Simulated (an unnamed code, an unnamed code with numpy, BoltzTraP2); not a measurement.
# KBeBr3 (invented, started as perovskite): Seebeck coefficient, 600 K against p-type doping, fitted and tested on a withheld row

System: KBeBr3 (invented, started as perovskite), 1 K, 1 Be and 3 Br in the cell, space group Pm-3m. Cell as run: a = 4.858, b = 4.858, c = 4.858 Å, angles 90.0, 90.0, 90.0°, 5 atoms. From the study “KBeBr3 (invented, started as perovskite): band edges, effective masses and transport”.

Method: DFT LDA, scalar-relativistic, plane waves, PAW (unnamed code). Settings shared by all rows: cutoff 420 eV. The valence top is 3-fold degenerate, so holes have several branches whose masses depend on direction. Spin–orbit coupling, left out here, would split a branch off, which lowers the hole density of states and the p-type Seebeck coefficient. Semilocal functionals usually give gaps that are too small, and light masses that are too light along with them. Spin–orbit coupling is left out, which can shift and split bands of the heavier elements. The structure was built on a prototype and is not known to exist; its stability against other structures was not tested.

Boltzmann transport in rigid bands with a constant relaxation time, without phonon drag. Mean of the diagonal.

Results; the value marked ? is withheld:

```csv
p-type doping (cm⁻³),"Seebeck coefficient, 600 K (μV/K)"
1.000e17,?
1.000e18,740.6
3.000e18,646.0
1.000e19,542.3
3.000e19,447.8
1.000e20,344.7
3.000e20,251.7
1.000e21,154.2
```

Q: What Seebeck coefficient, 600 K should the row at p-type doping = 1.000e17 cm⁻³ hold? Fit a suitable law to the other rows.

**Law.** For a non-degenerate semiconductor the Seebeck coefficient moves by (k/e) ln 10 = 198 μV/K for each decade of carriers, a straight line in log10 n. Only rows with |S| over 200 μV/K (a picked bound, near the onset of degeneracy) and past any maximum of |S| are used. In symbols, S = c0 + c1 log10 n, with Seebeck coefficient, 600 K in μV/K.

**Fit.** Least squares on 6 rows: the means are 19.2385 for log10 n and 495.517 for the value; the sums about the means are Sxx = 4.34129 and Sxy = -857.481. So c1 = Sxy/Sxx = -197.517 and c0 = 495.517 − c1 × 19.2385 = 4295.45.

```csv
p-type doping (cm⁻³),log10 n,computed,fit,computed − fit
1.000e18,18,740.6,740.14,0.46
3.000e18,18.477,646.0,645.93,0.07
1.000e19,19,542.3,542.63,-0.33
3.000e19,19.477,447.8,448.41,-0.61
1.000e20,20,344.7,345.11,-0.41
3.000e20,20.477,251.7,250.89,0.81
```

The slope is -198 μV/K a decade, 100 % of the non-degenerate 198.

**Prediction.** At p-type doping = 1.000e17 cm⁻³, log10 n = 17, so the law predicts 937.66 μV/K. The computed value is 934.1 μV/K, 3.56 below the prediction (0.4 % of it). The row lies beyond the fitted rows, so this is an extrapolation. The miss is 7.1 times the rms residual of the fit, 0.50.

Measured cost of this study's runs, whether or not they are used above (unnamed code, LDA, KBeBr3, 5 atoms, cutoff 420 eV), all on 4 threads of Arm Neoverse V2, shared host:

| run | k-mesh | dense mesh | runs | wall time |
| --- | --- | --- | --- | --- |
| SCF | 4×4×4 | – | 1 | 0.55 s |
| cell relaxation | 6×6×6 | – | 3 | 2 to 7.6 s each |
| SCF, dense-mesh levels and bands, from a saved state | 6×6×6 | 10×10×10 | 1 | 3.4 s |
| SCF and states at listed k-points, from a saved state | 6×6×6 | – | 1 | 4.4 s |

[Launcher and loader lines and one remark on files are left out of these logs.]

[Logs are printed without paths, hosts, clocks, repeated set-up lines and the standing remarks that a program may print on its own settings, such as how far it seeks lower states.]

[Hosts, paths, dates, database ids (printed as entryN), source tags and the programs' standing remarks are cut or masked in the printed files.]
